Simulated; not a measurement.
# What other settings do to the phonons of BiSb (model cell, started as wurtzite)

Wanted: the effect of changed and faulty phonon settings on BiSb (model cell, started as wurtzite).

Calculated with an electronic-structure code; DFT PBEsol, scalar-relativistic, plane waves, PAW.

Most raw output is cut from this account.

The structure was built from a prototype and need not be the compound's stable phase.

**1. The starting structure**

It takes space group P6_3mc (No. 186, hexagonal). Conventional cell: a = 5.297 Å, b = 5.297 Å, c = 6.602 Å, α = 90.00°, β = 90.00°, γ = 120.00°. Nearest to Sb lie 4 Bi at 2.96 to 3.08 Å. Bi has 4 Sb at 2.96 to 3.08 Å nearest. Farther neighbours are not listed.

**2. Zone-centre response**

The cell comes from relaxations at this level that are not shown. The zone centre comes first: it holds the modes that light can see, as far as symmetry allows. No field response is asked, since the mesh shows no gap.

input.yaml reads:

```yaml
crystal:
  lattice:
    - [5.2973098133, 0.0, 0.0]
    - [-2.6486549066, 4.58760487, 0.0]
    - [0.0, 0.0, 6.6017445695]
  atoms:
    - { symbol: Sb, position: [0.3333333333, 0.6666666667, -0.0368223212] }
    - { symbol: Sb, position: [0.6666666667, 0.3333333333, 0.4631776788] }
    - { symbol: Bi, position: [0.3333333333, 0.6666666667, 0.4118223212] }
    - { symbol: Bi, position: [0.6666666667, 0.3333333333, 0.9118223212] }
kpoints:
  mp_grid: { grid: [10, 10, 6] }
hamiltonian:
  xc: pbesol
scf:
  occupations: { method: methfessel_paxton, width: 0.15 }
output:
  eigenvalues: true
phonons:
  method: dfpt
```

Run with:

```bash
> dft run input.yaml --threads 4 --pin off --max-ram 7168MiB --backend cpu --events-out ev --progress --plain --runs-dir out
```

Run time: 2.3 min. Hardware: 4 threads of Arm Neoverse V2, shared host; peak memory 3.3 GiB.

This step gave:

* volume per atom: 40.11 Å³
* gap on the k-mesh: 0 eV
* sum-rule residual before enforcement: 7.26e-5 eV/Å²
* point group: 6mm
* highest optical mode at the zone centre (no LO-TO term): 137.2 cm⁻¹
* lowest optical zone-centre mode: -10.39 cm⁻¹

Patterns of degenerate modes are one choice out of their space. Modes at Γ, with each element's share of the kinetic energy (negative means imaginary):

```
mode  frequency (cm⁻¹)  symmetry  Sb %  Bi %
   1             -10.4        E2    39    61
   2             -10.4        E2    39    61
   3               0.0  acoustic    37    63
   4               0.0  acoustic    37    63
   5               0.0  acoustic    37    63
   6              59.3        B1    33    67
   7              93.8        E2    61    39
   8              93.8        E2    61    39
   9             117.7        A1    63    37
  10             125.5        E1    63    37
  11             125.5        E1    63    37
  12             137.2        B1    67    33
```

Displacements in mode 6 (59.3 cm⁻¹), the largest set to 1:
```
Sb1  0.00  0.00  0.93
Sb2  0.00  0.00 -0.93
Bi3  0.00  0.00  1.00
Bi4  0.00  0.00 -1.00
```

Displacements in mode 8 (93.8 cm⁻¹), the largest set to 1:
```
Sb1 -0.01 -1.00  0.00
Sb2  0.01  1.00  0.00
Bi3  0.00 -0.61  0.00
Bi4  0.00  0.61  0.00
```

Before it was imposed, the acoustic sum rule was missed by 7.3e-5 eV/Å². Small misses are needed for a sound result but don't prove that mesh and cutoff are converged. The lowest optical mode is imaginary, 10.4i cm⁻¹, so the energy falls along it.

**3. Response at finite wavevector**

The mesh has a single point along some directions, so zone-edge points there are not solved. Linear response on a 2×2×1 q mesh gives force constants as far as a supercell of that size would.

Changes to input.yaml since step 2:

```diff
@@ -20 +20,9 @@
   method: dfpt
+  qmesh: [2, 2, 1]
+  temperatures: { t_max: 1000, t_step: 50 }
+  qpath:
+    path:
+      - [[0.0, 0.0, 0.0], [0.5, 0.0, 0.0], [0.33333333, 0.33333333, 0.0], [0.0, 0.0, 0.0], [0.0, 0.0, 0.5], [0.5, 0.0, 0.5], [0.33333333, 0.33333333, 0.5], [0.0, 0.0, 0.5]]
+      - [[0.5, 0.0, 0.5], [0.5, 0.0, 0.0]]
+      - [[0.33333333, 0.33333333, 0.5], [0.33333333, 0.33333333, 0.0]]
+    npoints: 10
```

Run time: 4.5 min. Hardware: 4 threads; peak memory 2.7 GiB.

Numbers from this step:

| Item | Value |
| --- | --- |
| sum-rule residual before enforcement | 8.88e-5 eV/Å² |
| lowest mode on the q mesh (acoustic modes at Γ apart) | -10.39 cm⁻¹ |
| highest frequency at a solved wavevector (no LO-TO term at Γ) | 137.2 cm⁻¹ |

Frequencies (cm⁻¹) solved at each irreducible wavevector; negative means imaginary. Frequencies by wavevector, by row:

```
q in reciprocal lattice units  star  mode 1  mode 2  mode 3  mode 4  mode 10  mode 11  mode 12
                        0 0 0     1   -10.4   -10.4       0       0    125.5    125.5    137.2
                     0 -0.5 0     3    -7.3    20.4    33.6    48.4    106.1    124.2    130.3
```

Symmetry leaves 2 wavevectors to solve. The lowest mode among them, the acoustic zeros apart, lies at Γ and is imaginary, 10.4i cm⁻¹, so the energy falls along it.

**4. Test: the unrelaxed cell**

The change under test: the unrelaxed cell. Away from rest the second derivatives are not those of a minimum. Against the base run the input also has a cap on SCF iterations.

input.yaml, the sections that differ from step 3:

```yaml
crystal:
  lattice:
    - [4.75854, 0.0, 0.0]
    - [-2.37927, 4.12102, 0.0]
    - [0.0, 0.0, 7.7707]
  atoms:
    - { symbol: Sb, position: [0.333333, 0.666667, 0.0] }
    - { symbol: Sb, position: [0.666667, 0.333333, 0.5] }
    - { symbol: Bi, position: [0.333333, 0.666667, 0.375] }
    - { symbol: Bi, position: [0.666667, 0.333333, 0.875] }
scf:
  occupations: { method: methfessel_paxton, width: 0.15 }
  max_iter: 100
# kpoints, hamiltonian, output, phonons: as in step 3
```

The job ended after 2.8 min (4 threads; peak memory 2.6 GiB).

The run was cut off at the time limit after its SCF cycle had converged; no result of it is taken.

The program's message: “Warning: the atoms were moved onto the symmetric positions of the space group found under crystal.symmetry.tolerance 1.0e-5 (fractional; no operation is sought that the atoms, as they stand in a round …”

The fault put into the input: phonons at the unrelaxed input cell.

**5. Test: a typed displacement of 0.002 Å**

The change under test: a typed displacement of 0.002 Å. A short step drowns in force noise and a long one picks up anharmonic terms. Against the base run the input also has finite displacements, to which this key belongs, in place of linear response, in the unit cell.

input.yaml reads:

```yaml
crystal:
  lattice:
    - [5.2973098133, 0.0, 0.0]
    - [-2.6486549066, 4.58760487, 0.0]
    - [0.0, 0.0, 6.6017445695]
  atoms:
    - { symbol: Sb, position: [0.3333333333, 0.6666666667, -0.0368223212] }
    - { symbol: Sb, position: [0.6666666667, 0.3333333333, 0.4631776788] }
    - { symbol: Bi, position: [0.3333333333, 0.6666666667, 0.4118223212] }
    - { symbol: Bi, position: [0.6666666667, 0.3333333333, 0.9118223212] }
kpoints:
  mp_grid: { grid: [10, 10, 6] }
hamiltonian:
  xc: pbesol
scf:
  occupations: { method: methfessel_paxton, width: 0.15 }
output:
  eigenvalues: true
phonons:
  method: fd
  supercell: [1, 1, 1]
  amplitude: 0.002
```

The job ended after 61 s (4 threads; peak memory 1 GiB).

The run was cut off at the time limit after its SCF cycle had converged; no result of it is taken.

The program's message: “Warning: RAYON”

**6. Test: Methfessel-Paxton smearing 0.05 eV**

The change under test: Methfessel-Paxton smearing 0.05 eV. Smearing changes how the states near the Fermi level or the gap screen a displacement.

input.yaml, the sections that differ from step 5:

```yaml
scf:
  occupations: { method: methfessel_paxton, width: 0.05 }
phonons:
  method: dfpt
  qmesh: [2, 2, 1]
  temperatures: { t_max: 1000, t_step: 50 }
  qpath:
    path:
      - [[0.0, 0.0, 0.0], [0.5, 0.0, 0.0], [0.33333333, 0.33333333, 0.0], [0.0, 0.0, 0.0], [0.0, 0.0, 0.5], [0.5, 0.0, 0.5], [0.33333333, 0.33333333, 0.5], [0.0, 0.0, 0.5]]
      - [[0.5, 0.0, 0.5], [0.5, 0.0, 0.0]]
      - [[0.33333333, 0.33333333, 0.5], [0.33333333, 0.33333333, 0.0]]
    npoints: 10
# crystal, kpoints, hamiltonian, output: as in step 5
```

The job ended after 2.8 min (4 threads; peak memory 2.7 GiB).

The run was cut off at the time limit after its SCF cycle had converged; no result of it is taken.

The program's message: “Warning: RAYON”

**7. Summary of results**

* highest optical mode at the zone centre (no LO-TO term), base: 137 cm⁻¹
* lowest optical zone-centre mode, base: -10.4 cm⁻¹

What this shows: With the unrelaxed cell the run was stopped at its time limit after 169 s, which says nothing on the setting. With a typed displacement of 0.002 Å the run was stopped at its time limit after 61 s, which says nothing on the setting. With Methfessel-Paxton smearing 0.05 eV the run was stopped at its time limit after 169 s, which says nothing on the setting. The base run itself has imaginary modes: it ran to its end, but the structure is not a minimum. The q mesh is too sparse to interpolate, so only the solved wavevectors are given. With no gap, or one that is small against the smearing, the frequencies hang on the k mesh and the smearing, most of all near Kohn anomalies. Spin-orbit coupling is left out, which can matter for the heavy elements here. The starting cell was built on a prototype and not taken from a measurement, so the phase need not exist. These are harmonic frequencies at zero temperature: anharmonic shifts, linewidths and thermal expansion are left out.

[Logs are printed without paths, hosts, clocks, repeated set-up lines and the standing remarks that a program may print on its own settings, such as how far it seeks lower states.]

[Hosts, paths, dates, database ids (printed as entryN), source tags and the programs' standing remarks are cut or masked in the printed files.]
